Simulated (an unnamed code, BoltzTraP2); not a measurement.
# Carriers in GeF2 (invented, rutile type)

Aim: where do the bands of GeF2 (invented, rutile type) have their extrema, how heavy are electrons and holes, and what Seebeck coefficient follows?

Method: DFT PBEsol, scalar-relativistic, plane waves, PAW, in the unnamed code.

This is a report of a sequence of runs, with most program output left out.

### Step 1. The starting structure

Symmetry: P4_2/mnm, No. 136, tetragonal system. Conventional cell: a = 4.779 Å, b = 4.779 Å, c = 3.106 Å, α = 90.00°, β = 90.00°, γ = 90.00°. Nearest to Ge lie 6 F at 2.04 to 2.06 Å. F has 3 Ge at 2.04 to 2.06 Å nearest. Farther neighbours and most contacts between anions are not listed.

### Step 2. A first look on a coarse mesh

A coarse mesh with broad smearing shows cheaply whether there is a gap and how far the cell is from rest. The later settings follow from it.

Input file input.yaml:

```yaml
crystal:
  lattice:
    - [4.7792, 0.0, 0.0]
    - [0.0, 4.7792, 0.0]
    - [0.0, 0.0, 3.10648]
  atoms:
    - { symbol: Ge, position: [0.0, 0.0, 0.0] }
    - { symbol: Ge, position: [0.5, 0.5, 0.5] }
    - { symbol: F, position: [0.305, 0.305, 0.0] }
    - { symbol: F, position: [0.695, 0.695, 0.0] }
    - { symbol: F, position: [0.805, 0.195, 0.5] }
    - { symbol: F, position: [0.195, 0.805, 0.5] }
kpoints:
  mp_grid: { grid: [4, 4, 6] }
hamiltonian:
  xc: pbesol
scf:
  occupations: { method: gaussian, width: 0.1 }
output:
  forces: true
  stress: true
  eigenvalues: true
```

Command:

```sh
dft run input.yaml --threads 4 --pin off --max-ram 9216MiB --backend cpu --events-out ev --progress --plain --runs-dir out
```

The job ended after 0.53 s (4 threads of Intel Xeon 6975P-C (Granite Rapids), shared host; peak memory 0.41 GiB).

A gap read on the k-mesh alone can miss the band edges.

This step gave:

```yaml
free_energy: -11706.8084 eV
pressure: 40.17 GPa
energy_per_atom: -1951.1347 eV
volume_per_atom: 11.83 Å³
vbm_k: 0, 0, 0.1667
cbm_k: 0, 0, 0
gap_on_the_ground_state_mesh: 1.780 eV
direct_gap_on_the_ground_state_mesh: 1.961 eV
```

Force by atom:

```csv
atom,x (eV/Å),y (eV/Å),z (eV/Å),size
Ge1,0.00,0.00,0.00,0.00
Ge2,0.00,0.00,0.00,0.00
F3,-0.74,-0.74,0.00,1.05
F4,0.74,0.74,0.00,1.05
F5,-0.74,0.74,0.00,1.05
F6,0.74,-0.74,0.00,1.05
```

The cell starts compressed (40.2 GPa), and the mesh shows a gap of 1.78 eV.

### Step 3. Rough relaxation

The start is far from rest, so a rough relaxation on the coarse mesh comes first.

Edit input.yaml of step 2 so:

```diff
@@ -22 +22,6 @@
   eigenvalues: true
+relax:
+  adjacent_minimum: "off"
+  f_tol: 0.05
+  max_steps: 80
+  cell: { stress_tol: 0.5 }
```

It took 5.8 s on 4 threads; peak memory 0.47 GiB.

The steps of the relaxation:

```csv
step,energy less that of the first step (eV),largest force component (eV/Å),pressure (GPa),volume (Å³)
1,0.0000,0.7397,40.17,70.95
2,-1.5844,0.3256,14.13,80.67
3,-1.8962,0.1373,2.18,87.07
4,-1.9064,0.0847,0.02,88.34
5,-1.9119,0.0179,0.23,88.03
6*,-2.1888,0.0235,4.97,88.03
7,-2.2452,0.0022,0.87,91.99
8,-2.2424,0.0007,0.02,92.95
9*,-2.2680,0.0002,0.15,92.95
```

Relaxation steps marked * repeat the geometry before them on a plane-wave basis chosen anew for their cell, so energy and pressure can jump there.

The run keeps the 16 symmetry operations that it works with, so distortions that break them were not tested.

```csv
cell as run,before,after,change
a (Å),4.779,5.161,+8.0 %
b (Å),4.779,5.161,+8.0 %
c (Å),3.106,3.489,+12.3 %
volume (Å³/atom),11.83,15.49,+31.0 %
```

The atoms that moved most (Å, as changes of fractional coordinates times the final cell):

```csv
atom,dx,dy,dz,length
F3,-0.013,-0.013,0.000,0.019
F5,-0.013,0.013,0.000,0.019
F6,0.013,-0.013,0.000,0.019
F4,0.013,0.013,0.000,0.019
```

Numbers from this step:

```yaml
free_energy: -11709.0764 eV
pressure: 0.1528 GPa
energy_per_atom: -1951.5127 eV
volume_per_atom: 15.49 Å³
gap_on_the_ground_state_mesh: 2.781 eV
direct_gap_on_the_ground_state_mesh: 2.869 eV
```

The relaxation ends with a largest force component of 1.9e-4 eV/Å and a pressure of 0.15 GPa.

### Step 4. Relaxing the structure

Gaps and masses hang on the geometry, which is therefore relaxed at this level first.

Input file input.yaml:

```yaml
crystal:
  lattice:
    - [5.1614230503, 0.0, 0.0]
    - [0.0, 5.1614230503, 0.0]
    - [0.0, 0.0, 3.4890419255]
  atoms:
    - { symbol: Ge, position: [0.0, 0.0, 0.0] }
    - { symbol: Ge, position: [0.5, 0.5, 0.5] }
    - { symbol: F, position: [0.3023873254, 0.3023873254, 0.0] }
    - { symbol: F, position: [0.6976126746, 0.6976126746, 0.0] }
    - { symbol: F, position: [0.8023873254, 0.1976126746, 0.5] }
    - { symbol: F, position: [0.1976126746, 0.8023873254, 0.5] }
kpoints:
  mp_grid: { grid: [6, 6, 8] }
hamiltonian:
  xc: pbesol
scf:
  occupations: { method: gaussian, width: 0.02 }
output:
  forces: true
  stress: true
  eigenvalues: true
relax:
  adjacent_minimum: "off"
  f_tol: 0.005
  max_steps: 80
  cell: { stress_tol: 0.05 }
```

Elapsed: 3.9 s, on 4 threads; peak memory 0.52 GiB; 14 s of CPU time.

Little changed from the start: no atom moved by 0.005 Å and no cell edge by 0.1 %.

This step gave:

| Item | Value |
| --- | --- |
| free energy | -11709.0766 eV |
| pressure | 0.02805 GPa |
| energy per atom | -1951.5128 eV |
| volume per atom | 15.52 Å³ |
| VBM k | 0, 0, 0.25 |
| gap on the ground-state mesh | 2.775 eV |
| direct gap on the ground-state mesh | 2.875 eV |

### Step 5. Tight relaxation

The runs that follow take small differences, which need a base closer to rest than an ordinary relaxation gives.

Input file input.yaml:

```yaml
crystal:
  lattice:
    - [5.1632894328, 0.0, 0.0]
    - [0.0, 5.1632894328, 0.0]
    - [0.0, 0.0, 3.4919052623]
  atoms:
    - { symbol: Ge, position: [0.0, 0.0, 0.0] }
    - { symbol: Ge, position: [0.5, 0.5, 0.5] }
    - { symbol: F, position: [0.3024335637, 0.3024335637, 0.0] }
    - { symbol: F, position: [0.6975664363, 0.6975664363, 0.0] }
    - { symbol: F, position: [0.8024335637, 0.1975664363, 0.5] }
    - { symbol: F, position: [0.1975664363, 0.8024335637, 0.5] }
kpoints:
  mp_grid: { grid: [6, 6, 8] }
hamiltonian:
  xc: pbesol
scf:
  occupations: { method: fixed }
output:
  forces: true
  stress: true
  eigenvalues: true
relax:
  adjacent_minimum: "off"
  f_tol: 0.001
  max_steps: 60
  cell: { stress_tol: 0.01 }
```

Elapsed: 3.1 s, on 4 threads; peak memory 0.52 GiB; 11 s of CPU time.

Little changed from the start: no atom moved by 0.005 Å and no cell edge by 0.1 %.

Numbers from this step:

```
free energy                         : -11709.0765 eV
pressure                            : 0.005456 GPa
gap on the ground-state mesh        : 2.776 eV
direct gap on the ground-state mesh : 2.876 eV
```

### Step 6. Bands over the whole zone

Transport needs the bands over the whole zone. They are solved at fixed density on 10×10×14 points, with empty bands.

Input file input.yaml:

```yaml
crystal:
  lattice:
    - [5.1633829729, 0.0, 0.0]
    - [0.0, 5.1633829729, 0.0]
    - [0.0, 0.0, 3.4927424913]
  atoms:
    - { symbol: Ge, position: [0.0, 0.0, 0.0] }
    - { symbol: Ge, position: [0.5, 0.5, 0.5] }
    - { symbol: F, position: [0.3024637504, 0.3024637504, 0.0] }
    - { symbol: F, position: [0.6975362496, 0.6975362496, 0.0] }
    - { symbol: F, position: [0.8024637504, 0.1975362496, 0.5] }
    - { symbol: F, position: [0.1975362496, 0.8024637504, 0.5] }
kpoints:
  mp_grid: { grid: [6, 6, 8] }
  band_path:
    path:
      - [[0.0, 0.0, 0.0], [0.0, 0.5, 0.0], [0.5, 0.5, 0.0], [0.0, 0.0, 0.0], [0.0, 0.0, 0.5], [0.0, 0.5, 0.5], [0.5, 0.5, 0.5], [0.0, 0.0, 0.5]]
      - [[0.0, 0.5, 0.0], [0.0, 0.5, 0.5]]
      - [[0.5, 0.5, 0.0], [0.5, 0.5, 0.5]]
    npoints: 8
hamiltonian:
  xc: pbesol
scf:
  occupations: { method: gaussian, width: 0.01 }
  n_extra_bands: 12
output:
  eigenvalues: true
  boltztrap: { nscf_kmesh: [10, 10, 14] }
checkpoint:
  read: start.run
  write: ck
  compress: false
  write_wavefunctions: false
  write_every: 100000
```

Elapsed: 3.8 s, on 4 threads; peak memory 0.57 GiB; 14 s of CPU time.

This step gave:

```yaml
free_energy: -11709.0767 eV
```

The electronic bands at the labelled points (eV, zero at the Fermi level of the run; v1 is the highest filled band, c1 the lowest empty one):

```csv
point,v4,v3,v2,v1,c1,c2,c3,c4
Γ,-4.92,-4.92,-4.62,-1.49,1.39,1.39,4.18,4.80
halfway,-4.91,-4.73,-4.45,-1.99,1.67,1.67,4.21,4.42
X,-4.87,-4.87,-3.17,-3.17,2.00,2.00,3.90,3.90
halfway,-4.95,-4.95,-3.05,-3.05,1.79,1.79,4.19,4.19
M,-5.04,-5.04,-2.94,-2.94,1.62,1.62,4.46,4.46
halfway,-4.97,-4.81,-3.99,-2.27,1.52,1.98,3.84,4.60
Γ,-4.92,-4.92,-4.62,-1.49,1.39,1.39,4.18,4.80
halfway,-5.01,-4.79,-3.76,-1.39,2.54,2.54,3.17,4.46
Z,-5.16,-5.16,-2.08,-2.08,3.06,3.06,4.09,4.09
halfway,-5.11,-5.11,-2.03,-2.03,2.35,2.35,4.09,4.09
R,-5.02,-5.02,-1.96,-1.96,1.84,1.84,4.09,4.09
halfway,-4.99,-4.99,-2.35,-2.35,2.38,2.38,4.07,4.07
A,-4.97,-4.97,-2.69,-2.69,3.37,3.37,3.64,3.64
halfway,-5.12,-5.02,-2.35,-1.99,1.82,3.22,3.97,4.08
Z,-5.16,-5.16,-2.08,-2.08,3.06,3.06,4.09,4.09
jump to X,-4.87,-4.87,-3.17,-3.17,2.00,2.00,3.90,3.90
halfway,-4.94,-4.94,-2.53,-2.53,2.63,2.63,3.13,3.13
R,-5.02,-5.02,-1.96,-1.96,1.84,1.84,4.09,4.09
jump to M,-5.04,-5.04,-2.94,-2.94,1.62,1.62,4.46,4.46
halfway,-5.00,-5.00,-2.72,-2.72,2.51,2.51,3.97,3.97
A,-4.97,-4.97,-2.69,-2.69,3.37,3.37,3.64,3.64
```

On this path the gap is indirect, 2.78 eV, with the valence top between Γ and Z and the conduction bottom at Γ. The least direct gap is 2.88 eV.

### Step 7. Locating the extrema

An extremum need not lie on a mesh point. Small steps around each candidate give slope and curvature, and a Newton step moves towards the true extremum.

input.yaml, the sections that differ from step 6:

```yaml
kpoints:
  mp_grid: { grid: [6, 6, 8] }
output:
  eigenvalues: true
  eigenstates:
    kpoints:
      - [0.2, 0.3, -0.5]
      - [0.25, 0.3, -0.5]
      - [0.2, 0.35, -0.5]
      - [0.2, 0.3, -0.46617777]
      - [0.235355339, 0.335355339, -0.5]
      - [0.235355339, 0.264644661, -0.5]
      - [0.235355339, 0.3, -0.476084072]
      - [0.235355339, 0.3, -0.523915928]
      [... 30 more points cut here ...]
# crystal, hamiltonian, scf, checkpoint: as in step 6
```

Run time: 1.5 s. Hardware: 4 threads; peak memory 0.49 GiB; 5.2 s of CPU time.

### Step 8. Locating the extrema

input.yaml, the sections that differ from step 7:

```yaml
output:
  eigenvalues: true
  eigenstates:
    kpoints:
      - [0.249592413, 0.243736401, -0.5]
      - [0.26625908, 0.243736401, -0.5]
      - [0.249592413, 0.260403068, -0.5]
      - [0.249592413, 0.243736401, -0.488725923]
      - [0.261377526, 0.255521514, -0.5]
      - [0.261377526, 0.231951288, -0.5]
      - [0.261377526, 0.243736401, -0.492028024]
      - [0.261377526, 0.243736401, -0.507971976]
      [... 30 more points cut here ...]
# crystal, kpoints, hamiltonian, scf, checkpoint: as in step 7
```

Run time: 1.4 s. Hardware: 4 threads; peak memory 0.49 GiB; 5 s of CPU time.

### Step 9. Curvature at the band edges

The curvature is taken from levels at small steps around each extremum, in 13 directions and at two step lengths.

input.yaml, the sections that differ from step 8:

```yaml
output:
  eigenvalues: true
  eigenstates:
    kpoints:
      - [0.0, 0.0, 0.0]
      - [0.006574223, 0.0, 0.0]
      - [0.0, 0.006574223, 0.0]
      - [0.0, 0.0, 0.004447098]
      - [0.004648678, 0.004648678, 0.0]
      - [0.004648678, -0.004648678, 0.0]
      - [0.004648678, 0.0, 0.003144573]
      - [0.004648678, 0.0, -0.003144573]
      [... 151 more points cut here ...]
# crystal, kpoints, hamiltonian, scf, checkpoint: as in step 8
```

Run time: 3.1 s. Hardware: 4 threads; peak memory 0.58 GiB.

This step gave:

| Property | Result |
| --- | --- |
| gap | 2.770 eV |
| least direct gap at the extrema | 2.876 eV |

Principal masses from central differences at 0.008 and 0.03 1/Å; none where several bands meet, where no mass tensor could be fitted or where the gap at the point is too small for a parabola. Band extrema:

```csv
band,point,k1,k2,k3,valleys in the zone,degeneracy,E - E_VBM (eV),direct gap there (eV),m1 (m_e),m2 (m_e),m3 (m_e),DOS mass of one valley (m_e),conductivity mass (m_e),non-parabolicity (1/eV)
conduction,Γ,0,0,0,1,2,2.77,2.876,-,-,-,-,-,-
conduction,"(0.25,0.25,-0.5)",0.2467,0.2467,-0.5,4,1,3.204,3.808,0.292,0.824,14.8,1.53,0.638,-
valence,Γ-Z 0.45,0,0,0.2227,2,1,0,3.727,1.02,1.02,1.83,1.24,1.2,-
```

Cartesian directions of the cell. Directional masses, by row:

```csv
band,point,branch from the edge,offset from the edge (eV),m along 100 (m_e),m along 010 (m_e),m along 001 (m_e),m along 110 (m_e),m along 101 (m_e),m along 011 (m_e),m along 111 (m_e)
conduction,Γ,1,0,1.11,1.11,0.536,3.58,0.723,0.723,1.24
conduction,Γ,2,0,1.04,1.04,0.536,0.632,0.709,0.709,0.595
conduction,"(0.25,0.25,-0.5)",1,0,0.573,0.573,0.825,0.292,0.674,0.674,0.373
valence,Γ-Z 0.45,1,0,1.02,1.02,1.83,1.02,1.31,1.31,1.2
```

The refined gap is 2.770 eV, 6 meV under the value on the ground-state mesh, which misses an extremum.

[end of part 1 of 2]

[Launcher and loader lines and one remark on files are left out of these logs.]

[Logs are printed without paths, hosts, clocks, repeated set-up lines and the standing remarks that a program may print on its own settings, such as how far it seeks lower states.]

[Hosts, paths, dates, database ids (printed as entryN), source tags and the programs' standing remarks are cut or masked in the printed files.]
